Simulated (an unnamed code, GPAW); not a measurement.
# STM contrast on a 3-layer slab of Cr(111)

Aim: Tersoff-Hamann images of a 3-layer slab of Cr(111) at several biases.

Calculated with GPAW 26.7.0 and the unnamed code; unnamed-code plane waves; slab in vacuum with a dipole correction, relaxation; PAW set soft_1, in the first sound run; inputs show where later runs differ.

## (1) Starting point

The cell holds 3 atoms: 3 Cr. Its edges and angles: a = 4.073 Å, b = 4.073 Å, c = 17.663 Å, α = 90.0°, β = 90.0°, γ = 60.0°. Vacuum lies along c.

## (2) Relaxing the atoms

The atoms are relaxed first, since the surface dipole, and with it the work function, follows the positions of the outer layers. The lowest 1 atoms are held at bulk positions and keep their forces.

Input file input.yaml:

```yaml
crystal:
  lattice:
    - [4.0729350596, 0.0, 0.0]
    - [2.0364675298, 3.5272652296, 0.0]
    - [0.0, 0.0, 17.6627687753]
  atoms:
    - { symbol: Cr, position: [0.3333333333, 0.3333333333, 0.4529301211] }
    - { symbol: Cr, position: [0.6666666667, 0.6666666667, 0.5] }
    - { symbol: Cr, position: [0.0, 0.0, 0.5470698789] }
kpoints:
  mp_grid: { grid: [9, 9, 1] }
hamiltonian:
  xc: pbe
  pseudopotentials: { kind: paw, paw: { folder: soft_1 } }
scf:
  occupations: { method: fermi_dirac, width: 0.1 }
efield:
  axis: 3
  dipole_correction: true
  ramp_width: 0.05
relax:
  f_tol: 0.02
  max_steps: 60
  constraints: [{ sites: [0] }]
output:
  write_potential: true
  write_density: true
  volumetric_format: npy
```

Run with:

```console
$ dft run input.yaml --threads 4 --pin off --max-ram 8192MiB --backend cpu --events-out ev --progress --plain --runs-dir out
```

Numbers of over 12 decimals in the logs are rounded to 6 here.

The program printed:

```text
Engine: dft, x86_64-unknown-linux-gnu
Pseudopotentials: kind: paw
Pseudopotential: Cr, paw, valence charge 14, recommended cutoff 420 eV (normal), soft_1/Cr.paw
Functional definition: PBE
  parameter kappa = 0.804
  parameter beta = 0.066725
  exchange = pbe_x(kappa = kappa, mu = beta*pi^2/3)
  correlation = pbe_c(beta = beta)
Crystal: 3 atoms, lattice volume = 253.749 Å³
Basis set: ecut = 420 eV, 4943 PW (Γ), exchange–correlation on 60×60×240 points (8 copies of the dense FFT grid, shifted against one another)
Bands: 26, of which v1, the nominal top of the filled ones, is band 21 counted from 1 (20 counted from 0)
Symmetry: 6 space group operations
k-points: 12 of 81 (time reversal used)
Non-local potential: Cr, projectors of the file, l = 0: 3, l = 1: 2, l = 2: 3, l = 3: 1
PAW form: soft (Blöchl's): semilocal exchange-correlation on the pseudo side does not see the compensation charge
PAW one-centre angular grid: Cr, 590 points (default); XC on 64 Gauss nodes
Initial density: superposition of atomic densities (neutral atoms: chi_scale 0, normalization atom)
Initial wavefunctions: pseudopotential atomic-orbital guess
Functional: x = pbe(κ = 0.804, μ = 0.219515), c = pbe(β = 0.066725)
SCF iter   1: F=—  HF=-10131.134693 eV  |F-HF|=—  |Δ(HF+E_count)|=         —  Δρ=1.03e-1  dr2=3.40e1  ethr=3.10e-3  p=0.000 e·Å  D=2.55e-14 V/Å  ΔV_dip=-0.00 eV  dr2_dipole=2.50e-9  V_vac-E_F(+/−)=4.71/4.71 eV  ⟨swp⟩=7.2  Hψ=1416  notcnv=0
efield: sawtooth ramp at fractional position 0.9750 (placed from the atoms, in the widest stretch of the axis that holds none; the zero of the levels goes with the place), width 0.0500; the density the first Hamiltonian is built on has a dipole p = 0.000 e·Å; the dipole correction subtracts the counter field D = 2.55e-14 V/Å, which shifts the + side's vacuum level by -0.00 eV against the − side's; the planar-averaged density in the ramp window peaks in size at 1.2e-5 e/Å³
preconditioner: auto → LDOS  [metal: Δε(μ)=0.066 eV  Ē_g=2.901 eV  σ=0.100 eV  W_gap=0.16  n_scr=40 (ndim 8)  ℏωp=9.9 eV  f_vac=0.680  D(μ)=3.35/eV (n_scr^D=8)  β→1.0]
SCF iter   2: F=—  HF=-10139.024660 eV  |F-HF|=—  |Δ(HF+E_count)|=    7.89e0  Δρ=2.60e-1  dr2=2.01e2  ethr=3.10e-3  p=-0.000 e·Å  D=-7.70e-5 V/Å  ΔV_dip=0.00 eV  dr2_dipole=3.99e-7  V_vac-E_F(+/−)=4.84/4.84 eV  ⟨swp⟩=4.2  Hψ=975  notcnv=0  recentre
SCF iter   3: F=—  HF=-10127.451215 eV  |F-HF|=—  |Δ(HF+E_count)|=    1.16e1  Δρ=8.63e-2  dr2=2.58e1  ethr=3.10e-3  p=0.000 e·Å  D=8.50e-7 V/Å  ΔV_dip=-0.00 eV  dr2_dipole=3.24e-10  V_vac-E_F(+/−)=4.05/4.05 eV  ⟨swp⟩=4.0  Hψ=918  notcnv=0
SCF iter   4: F=—  HF=-10126.289320 eV  |F-HF|=—  |Δ(HF+E_count)|=    1.16e0  Δρ=2.34e-2  dr2=1.60e0  ethr=3.10e-3  p=-0.000 e·Å  D=-1.34e-5 V/Å  ΔV_dip=0.00 eV  dr2_dipole=1.42e-10  V_vac-E_F(+/−)=3.89/3.89 eV  ⟨swp⟩=2.2  Hψ=541  notcnv=0
SCF iter   5: F=—  HF=-10126.161253 eV  |F-HF|=—  |Δ(HF+E_count)|=   1.28e-1  Δρ=6.72e-3  dr2=1.62e-1  ethr=3.10e-3  p=-0.000 e·Å  D=-1.17e-5 V/Å  ΔV_dip=0.00 eV  dr2_dipole=8.88e-10  V_vac-E_F(+/−)=3.85/3.85 eV  ⟨swp⟩=2.2  Hψ=479  notcnv=0
SCF iter   6: F=—  HF=-10126.169534 eV  |F-HF|=—  |Δ(HF+E_count)|=   8.28e-3  Δρ=4.10e-3  dr2=5.58e-2  ethr=3.86e-4  p=-0.000 e·Å  D=-4.40e-6 V/Å  ΔV_dip=0.00 eV  dr2_dipole=2.09e-10  V_vac-E_F(+/−)=3.83/3.83 eV  ⟨swp⟩=1.9  Hψ=389  notcnv=0
SCF iter   7: F=—  HF=-10126.169777 eV  |F-HF|=—  |Δ(HF+E_count)|=   2.44e-4  Δρ=9.33e-4  dr2=3.04e-3  ethr=1.33e-4  p=-0.000 e·Å  D=-1.38e-6 V/Å  ΔV_dip=0.00 eV  dr2_dipole=2.30e-12  V_vac-E_F(+/−)=3.80/3.80 eV  ⟨swp⟩=1.9  Hψ=364  notcnv=0
SCF iter   8: F=—  HF=-10126.169869 eV  |F-HF|=—  |Δ(HF+E_count)|=   9.14e-5  Δρ=4.59e-4  dr2=7.79e-4  ethr=7.25e-6  p=-0.000 e·Å  D=-6.40e-7 V/Å  ΔV_dip=0.00 eV  dr2_dipole=6.62e-12  V_vac-E_F(+/−)=3.79/3.79 eV  ⟨swp⟩=2.0  Hψ=382  notcnv=0
SCF iter   9: F=—  HF=-10126.169886 eV  |F-HF|=—  |Δ(HF+E_count)|=   1.76e-5  Δρ=1.39e-4  dr2=6.74e-5  ethr=1.85e-6  p=-0.000 e·Å  D=-5.43e-7 V/Å  ΔV_dip=0.00 eV  dr2_dipole=1.31e-11  V_vac-E_F(+/−)=3.78/3.78 eV  ⟨swp⟩=2.0  Hψ=392  notcnv=0
SCF iter  10: F=—  HF=-10126.169893 eV  |F-HF|=—  |Δ(HF+E_count)|=   6.13e-6  Δρ=7.91e-5  dr2=1.94e-5  ethr=1.60e-7  p=-0.000 e·Å  D=-7.10e-8 V/Å  ΔV_dip=0.00 eV  dr2_dipole=1.39e-12  V_vac-E_F(+/−)=3.77/3.77 eV  ⟨swp⟩=1.9  Hψ=359  notcnv=0
SCF iter  11: F=-10126.169892 eV  HF=-10126.169892 eV  |F-HF|=1.41e-9  |Δ(HF+E_count)|=   4.80e-7  Δρ=9.31e-6  dr2=3.01e-7  ethr=2.38e-8  p=0.000 e·Å  D=3.38e-8 V/Å  ΔV_dip=-0.00 eV  dr2_dipole=1.23e-13  V_vac-E_F(+/−)=3.77/3.77 eV  ⟨swp⟩=11.5  Hψ=2932  notcnv=0
SCF 1 converged in 11 iterations: F = -10126.169892 eV  dr2 = 3.01e-7
  Residual-converged pass: ⟨swp⟩=1.2  Hψ=362  notcnv=0  max |occ|·‖R‖ = 7.1e-9 eV (tolerance 1.0e-8 eV)  dr2=3.01e-7  dr2_onsite=3.61e-8  max |Δocc| = 4.0e-11
  greatest PAW one-centre occupation: 1.000 electrons in one spin orbital (limit 2), on the Cr atom at site 1 (counted from 0), in its partial waves of l = 0
relax step   1: F+E_penalty+E_count = -10126.16989210 eV  Δ(F+E_penalty+E_count) = +0.000e0 eV  max|allowed force component| = 1.998e0 eV/Å  Δτ_max = 0.0000 Å  (11 SCF iters, dr2 threshold 1.00e-5 eV, accepted)
Initial density: handed on by an earlier stage of this run
Initial wavefunctions: those handed on with the density
SCF iter   1: F=—  HF=-10126.644834 eV  |F-HF|=—  |Δ(HF+E_count)|=         —  Δρ=3.03e-2  dr2=4.48e0  ethr=3.10e-3  p=-0.000 e·Å  D=-9.79e-7 V/Å  ΔV_dip=0.00 eV  dr2_dipole=2.61e-1  V_vac-E_F(+/−)=3.81/3.81 eV  ⟨swp⟩=4.1  Hψ=915  notcnv=0
efield: sawtooth ramp at fractional position 0.9750 (handed on by an earlier solve), width 0.0500; the density the first Hamiltonian is built on has a dipole p = -0.000 e·Å; the dipole correction subtracts the counter field D = -9.79e-7 V/Å, which shifts the + side's vacuum level by +0.00 eV against the − side's; the planar-averaged density in the ramp window peaks in size at 1.1e-5 e/Å³
preconditioner: auto → LDOS  [metal: Δε(μ)=0.027 eV  Ē_g=2.134 eV  σ=0.100 eV  W_gap=0.07  n_scr=40 (ndim 8)  ℏωp=9.9 eV  f_vac=0.710  D(μ)=5.95/eV (n_scr^D=40)  β→1.0]
SCF iter   2: F=—  HF=-10126.594522 eV  |F-HF|=—  |Δ(HF+E_count)|=   5.03e-2  Δρ=2.80e-2  dr2=2.69e0  ethr=3.10e-3  p=0.003 e·Å  D=1.94e-3 V/Å  ΔV_dip=-0.03 eV  dr2_dipole=4.28e-2  V_vac-E_F(+/−)=3.84/3.88 eV  ⟨swp⟩=2.0  Hψ=420  notcnv=0
SCF iter   3: F=—  HF=-10126.521429 eV  |F-HF|=—  |Δ(HF+E_count)|=   7.31e-2  Δρ=1.13e-2  dr2=4.18e-1  ethr=3.10e-3  p=-0.002 e·Å  D=-1.47e-3 V/Å  ΔV_dip=0.03 eV  dr2_dipole=8.97e-5  V_vac-E_F(+/−)=3.88/3.85 eV  ⟨swp⟩=2.2  Hψ=472  notcnv=0
[...]
SCF iter   3: F=—  HF=-10126.760853 eV  |F-HF|=—  |Δ(HF+E_count)|=   3.59e-2  Δρ=6.31e-3  dr2=1.21e-1  ethr=3.10e-3  p=-0.004 e·Å  D=-2.85e-3 V/Å  ΔV_dip=0.05 eV  dr2_dipole=1.16e-3  V_vac-E_F(+/−)=4.02/3.97 eV  ⟨swp⟩=2.5  Hψ=375  notcnv=0
SCF iter   4: F=—  HF=-10126.754014 eV  |F-HF|=—  |Δ(HF+E_count)|=   6.84e-3  Δρ=1.10e-3  dr2=3.37e-3  ethr=2.89e-4  p=-0.006 e·Å  D=-4.29e-3 V/Å  ΔV_dip=0.08 eV  dr2_dipole=1.78e-5  V_vac-E_F(+/−)=4.04/3.96 eV  ⟨swp⟩=2.0  Hψ=418  notcnv=0
SCF iter   5: F=—  HF=-10126.754390 eV  |F-HF|=—  |Δ(HF+E_count)|=   3.75e-4  Δρ=5.07e-4  dr2=9.65e-4  ethr=8.02e-6  p=-0.007 e·Å  D=-5.03e-3 V/Å  ΔV_dip=0.09 eV  dr2_dipole=5.48e-5  V_vac-E_F(+/−)=4.04/3.95 eV  ⟨swp⟩=2.0  Hψ=424  notcnv=0
SCF iter   6: F=—  HF=-10126.754430 eV  |F-HF|=—  |Δ(HF+E_count)|=   3.99e-5  Δρ=1.69e-4  dr2=9.88e-5  ethr=2.38e-7  p=-0.008 e·Å  D=-5.66e-3 V/Å  ΔV_dip=0.10 eV  dr2_dipole=7.87e-6  V_vac-E_F(+/−)=4.05/3.95 eV  ⟨swp⟩=11.1  Hψ=2862  notcnv=0
SCF iter   7: F=-10126.754455 eV  HF=-10126.754453 eV  |F-HF|=1.74e-6  |Δ(HF+E_count)|=   2.33e-5  Δρ=3.82e-5  dr2=4.19e-6  ethr=2.35e-7  p=-0.009 e·Å  D=-6.12e-3 V/Å  ΔV_dip=0.11 eV  dr2_dipole=3.74e-8  V_vac-E_F(+/−)=4.05/3.94 eV  ⟨swp⟩=11.2  Hψ=2926  notcnv=0
SCF 3 converged in 7 iterations: F = -10126.754455 eV  dr2 = 4.19e-6
relax step   3: F+E_penalty+E_count = -10126.75445451 eV  Δ(F+E_penalty+E_count) = -2.456e-1 eV  max|allowed force component| = 8.396e-1 eV/Å  Δτ_max = 0.1998 Å  (7 SCF iters, dr2 threshold 1.00e-4 eV, accepted)
[...]
relax step   4: F+E_penalty+E_count = -10126.89825992 eV  Δ(F+E_penalty+E_count) = -1.438e-1 eV  max|allowed force component| = 4.021e-1 eV/Å  Δτ_max = 0.1959 Å  (7 SCF iters, dr2 threshold 1.00e-4 eV, accepted)
[...]
relax step   5: F+E_penalty+E_count = -10126.94867530 eV  Δ(F+E_penalty+E_count) = -5.042e-2 eV  max|allowed force component| = 4.497e-2 eV/Å  Δτ_max = 0.2000 Å  (7 SCF iters, dr2 threshold 3.71e-5 eV, accepted)
iter 1 solved again at ethr=2.37e-4 eV; its pass at ethr=3.10e-3 eV (dr2=9.97e-2 eV) is discarded
SCF iter   1: F=—  HF=-10126.953458 eV  |F-HF|=—  |Δ(HF+E_count)|=         —  Δρ=4.70e-3  dr2=9.85e-2  ethr=2.37e-4  p=-0.002 e·Å  D=-1.63e-3 V/Å  ΔV_dip=0.03 eV  dr2_dipole=4.59e-3  V_vac-E_F(+/−)=4.38/4.35 eV  ⟨swp⟩=1.0  Hψ=1052  notcnv=0
efield: sawtooth ramp at fractional position 0.9750 (handed on by an earlier solve), width 0.0500; the density the first Hamiltonian is built on has a dipole p = -0.002 e·Å; the dipole correction subtracts the counter field D = -1.63e-3 V/Å, which shifts the + side's vacuum level by +0.03 eV against the − side's; the planar-averaged density in the ramp window peaks in size at 3.6e-6 e/Å³
preconditioner: auto → LDOS  [metal: Δε(μ)=0.158 eV  Ē_g=2.399 eV  σ=0.100 eV  W_gap=0.36  n_scr=40 (ndim 8)  ℏωp=9.9 eV  f_vac=0.731  D(μ)=5.37/eV (n_scr^D=40)  β→1.0]
SCF iter   2: F=—  HF=-10126.950263 eV  |F-HF|=—  |Δ(HF+E_count)|=   3.20e-3  Δρ=2.62e-3  dr2=2.72e-2  ethr=2.35e-4  p=0.004 e·Å  D=3.02e-3 V/Å  ΔV_dip=-0.05 eV  dr2_dipole=1.64e-3  V_vac-E_F(+/−)=4.37/4.42 eV  ⟨swp⟩=2.0  Hψ=353  notcnv=0
SCF iter   3: F=—  HF=-10126.949994 eV  |F-HF|=—  |Δ(HF+E_count)|=   2.69e-4  Δρ=6.34e-4  dr2=1.68e-3  ethr=6.47e-5  p=0.000 e·Å  D=1.50e-4 V/Å  ΔV_dip=-0.00 eV  dr2_dipole=1.10e-4  V_vac-E_F(+/−)=4.40/4.40 eV  ⟨swp⟩=2.0  Hψ=355  notcnv=0
SCF iter   4: F=—  HF=-10126.949899 eV  |F-HF|=—  |Δ(HF+E_count)|=   9.49e-5  Δρ=1.21e-4  dr2=6.49e-5  ethr=4.00e-6  p=0.001 e·Å  D=4.83e-4 V/Å  ΔV_dip=-0.01 eV  dr2_dipole=5.41e-6  V_vac-E_F(+/−)=4.40/4.40 eV  ⟨swp⟩=2.0  Hψ=448  notcnv=0
SCF iter   5: F=—  HF=-10126.949931 eV  |F-HF|=—  |Δ(HF+E_count)|=   3.21e-5  Δρ=4.64e-5  dr2=6.00e-6  ethr=1.55e-7  p=0.000 e·Å  D=2.86e-4 V/Å  ΔV_dip=-0.01 eV  dr2_dipole=1.38e-8  V_vac-E_F(+/−)=4.40/4.40 eV  ⟨swp⟩=2.2  Hψ=438  notcnv=0
SCF iter   6: F=—  HF=-10126.949932 eV  |F-HF|=—  |Δ(HF+E_count)|=   9.75e-7  Δρ=1.59e-5  dr2=8.87e-7  ethr=1.43e-8  p=0.000 e·Å  D=2.54e-4 V/Å  ΔV_dip=-0.00 eV  dr2_dipole=9.42e-8  V_vac-E_F(+/−)=4.40/4.40 eV  ⟨swp⟩=2.0  Hψ=443  notcnv=0
SCF iter   7: F=-10126.949933 eV  HF=-10126.949932 eV  |F-HF|=3.33e-7  |Δ(HF+E_count)|=   2.79e-7  Δρ=4.65e-6  dr2=5.28e-8  ethr=2.38e-10  p=0.000 e·Å  D=2.13e-4 V/Å  ΔV_dip=-0.00 eV  dr2_dipole=3.58e-9  V_vac-E_F(+/−)=4.40/4.40 eV  ⟨swp⟩=8.2  Hψ=2513  notcnv=0
SCF 6 converged in 7 iterations: F = -10126.949933 eV  dr2 = 5.28e-8
relax step   6: F+E_penalty+E_count = -10126.94993257 eV  Δ(F+E_penalty+E_count) = -1.257e-3 eV  max|allowed force component| = 1.420e-2 eV/Å  Δτ_max = 0.0353 Å  (7 SCF iters, accepted)
NSCF: frozen V_eff on 12 k-points
the band table was solved once a step of the walk had ended and its energy, with any forces and stress, was formed, with the checks that follow a solve (1773 applications of the Hamiltonian). They found nothing against the state; the energy, forces and stress were not computed again (output.eigenvalues in the input reference)
WARN: The input density's exchange-correlation potential varies sharply where the density is thin. Do not read a vacuum level from v_tot or v_xc, or from such a field of the output density. On a cell that repeats whose density bears no net charge and no dipole along the vacuum's axis use v_es (v_loc + v_h of the components); under efield.dipole_correction with no amplitude use v_es + v_field, which holds any external [...]
SCF converged after 7 iterations
Free energy (F): -10126.949933 eV
Harris-Foulkes:  -10126.949932 eV  (|F-HF|=3.33e-7)
Internal energy: -10126.770610 eV  (E = F + TS)
E sigma→0 (E₀):  -10126.860271 eV
Entropy (-TS):   -0.179322 eV (-59.774 meV/atom)
Fermi energy:    -1.044792 eV
Dipole field:    D = 0.000141 V/Å  (p = 0.000198 e·Å, saw-weighted, corrected)
Work function:   Φ+ = 4.4018 eV   Φ− = 4.4043 eV
Levels:          The Fermi level and band energies are counted from a zero that moves with the ramp; work functions are not
--- Per-component energies (eV) ---
  E_band       = -1273.090697
  E_kinetic    = 904.262791
  E_local      = -29965.253632  (includes V_loc(G=0)·N_el)
  E_nonlocal   = 133.933105
  E_hartree    = 14453.624696
  E_xc         = -341.169176
  E_vxc        = -433.592356  (∫ρ·V_xc dr)
  E_paw        = -3661.566365  (= ΣΔE_a)
  E_vpaw       = -819.697052  (= ΣTr[D̂ρ^β])
  E_aug_tail   = 0.002491  (compensation charges beyond the density's cutoff)
  E_efield     = 0.000000  (sawtooth field / dipole correction)
  E_vefield    = 0.002433  (∫n·V_field dr)
  E_ewald      = 8349.395478
  E_smearing   = -0.179322  (= −TS)
  E_closure    = -0.000000  (closes the sum)
  Σ components = -10126.949933   (vs F -10126.949933, Δ=0.00e0)
--- Forces (eV/Å), atoms counted from 1 ---
  atom   1  Cr     0.00000000    -0.00000000     0.00960305
  atom   2  Cr     0.00000000     0.00000000     0.00466208
  atom   3  Cr     0.00000000     0.00000000    -0.01420234
  max |Σ_I F_I| component: 6.28e-5 eV/Å
--- Band table (eV; the first three rows and the last of 12) ---
  k-point 0: bands = [... 17 lower, -2.1768, -2.0758, -1.6677, -1.6677, -0.5311, -0.5246, -0.5246, -0.1074, ... 1 higher]
  k-point 1: bands = [... 17 lower, -2.3469, -1.9799, -1.6779, -1.4731, -0.7081, -0.6853, -0.4967, -0.1600, ... 1 higher]
  k-point 2: bands = [... 17 lower, -2.2738, -2.0310, -1.6323, -1.2072, -1.0015, -0.6914, -0.4264, -0.3235, ... 1 higher]
  k-point 11: bands = [... 17 lower, -2.0235, -1.9705, -0.8718, -0.8692, -0.7612, -0.5213, -0.5135, 0.3027, ... 1 higher]
--- Relaxed structure (6 steps of the walk, 6 accepted, 0 SCFs on fresh bases) ---
  F+E_penalty+E_count = -10126.94993257 eV   max|allowed force component| = 1.420e-2 eV/Å
  atoms:
    - { symbol: Cr, position: [0.333333, 0.333333, 0.4529301211] }
    - { symbol: Cr, position: [0.666667, 0.666667, 0.476671] }
    - { symbol: Cr, position: [-2.1501909138033385e-17, -8.600763655213346e-18, 0.500658] }
```

Wall time 6.4 s (4 threads of Intel Xeon Platinum 8559C (Emerald Rapids), shared host); peak memory 0.57 GiB.

This run has no spin polarisation, although Cr can carry a moment.

Step by step:

| step | energy less that of the first step (eV) | largest force component (eV/Å) |
| --- | --- | --- |
| 1 | 0.0000 | 1.9983 |
| 2 | -0.3390 | 1.3365 |
| 3 | -0.5846 | 0.8396 |
| 4 | -0.7284 | 0.4021 |
| 5 | -0.7788 | 0.0450 |
| 6 | -0.7800 | 0.0142 |

The run keeps the 6 symmetry operations that it works with, so distortions that break them were not tested.

The atoms that moved most (Å):

| atom | dx | dy | dz | length |
| --- | --- | --- | --- | --- |
| Cr3 | 0.000 | 0.000 | -0.820 | 0.820 |
| Cr2 | 0.000 | 0.000 | -0.412 | 0.412 |

The relaxed structure:

```xyz
3
Lattice="4.0729 0.0000 0.0000 2.0365 3.5273 0.0000 0.0000 0.0000 17.6628" Properties=species:S:1:pos:R:3
Cr    2.0365    1.1758    8.0000
Cr    4.0729    2.3515    8.4193
Cr    0.0000    0.0000    8.8430
```

Numbers from this step:

| Property | Result |
| --- | --- |
| free energy | -10126.9499 eV |
| smearing term TS | 0.1793 eV |
| symmetry operations | 6 |
| upper work function | 4.402 eV |
| lower work function | 4.404 eV |
| dipole along the normal | 1.98e-4 e·Å |
| dipole field | 1.41e-4 V/Å |
| vacuum level above | 3.357 eV |
| vacuum level below | 3.360 eV |

Electrostatic potential energy of an electron (with the applied field's), less the Fermi level, planar mean against z:

| z (Å) | electrostatic potential energy of an electron (with the applied field's), less the Fermi level, planar mean (eV) |
| --- | --- |
| 0.0 | 4.40 |
| 0.5 | 4.40 |
| 1.0 | 4.40 |
| 1.5 | 4.40 |
| 2.0 | 4.40 |
| 2.5 | 4.40 |
| 3.0 | 4.40 |
| 3.5 | 4.40 |
| 4.0 | 4.40 |
| 4.5 | 4.40 |
| 5.0 | 4.39 |
| 5.5 | 4.34 |
| 6.0 | 4.18 |
| 6.5 | 3.63 |
| 7.0 | 1.79 |
| 7.5 | -4.22 |
| 8.0 | -12.0 |
| 8.5 | -15.4 |
| 9.0 | -9.65 |
| 9.5 | -1.91 |
| 10.0 | 2.65 |
| 10.5 | 3.87 |
| 11.0 | 4.25 |
| 11.5 | 4.36 |
| 12.0 | 4.39 |
| 12.5 | 4.40 |
| 13.0 | 4.40 |
| 13.5 | 4.40 |
| 14.0 | 4.40 |
| 14.5 | 4.40 |
| 15.0 | 4.40 |
| 15.5 | 4.40 |
| 16.0 | 4.40 |
| 16.5 | 4.40 |
| 17.0 | 4.40 |
| 17.5 | 4.40 |

Table of valence density, planar mean by z:

| z (Å) | valence density, planar mean (e/Å³) |
| --- | --- |
| 4.5 | 1.9e-4 |
| 5.0 | 6.5e-4 |
| 5.5 | 0.00225 |
| 6.0 | 0.00754 |
| 6.5 | 0.0247 |
| 7.0 | 0.0833 |
| 7.5 | 0.463 |
| 8.0 | 1.63 |
| 8.5 | 2.02 |
| 9.0 | 1.27 |
| 9.5 | 0.258 |
| 10.0 | 0.0550 |
| 10.5 | 0.0171 |
| 11.0 | 0.00515 |
| 11.5 | 0.00150 |
| 12.0 | 4.5e-4 |
| 12.5 | 1.3e-4 |

The relaxation lowered the energy of the cell by 0.780 eV.

[end of part 1 of 3]

[Logs are printed without paths, hosts, clocks, repeated set-up lines and the standing remarks that a program may print on its own settings, such as how far it seeks lower states.]

[Hosts, paths, dates, database ids (printed as entryN), source tags and the programs' standing remarks are cut or masked in the printed files.]
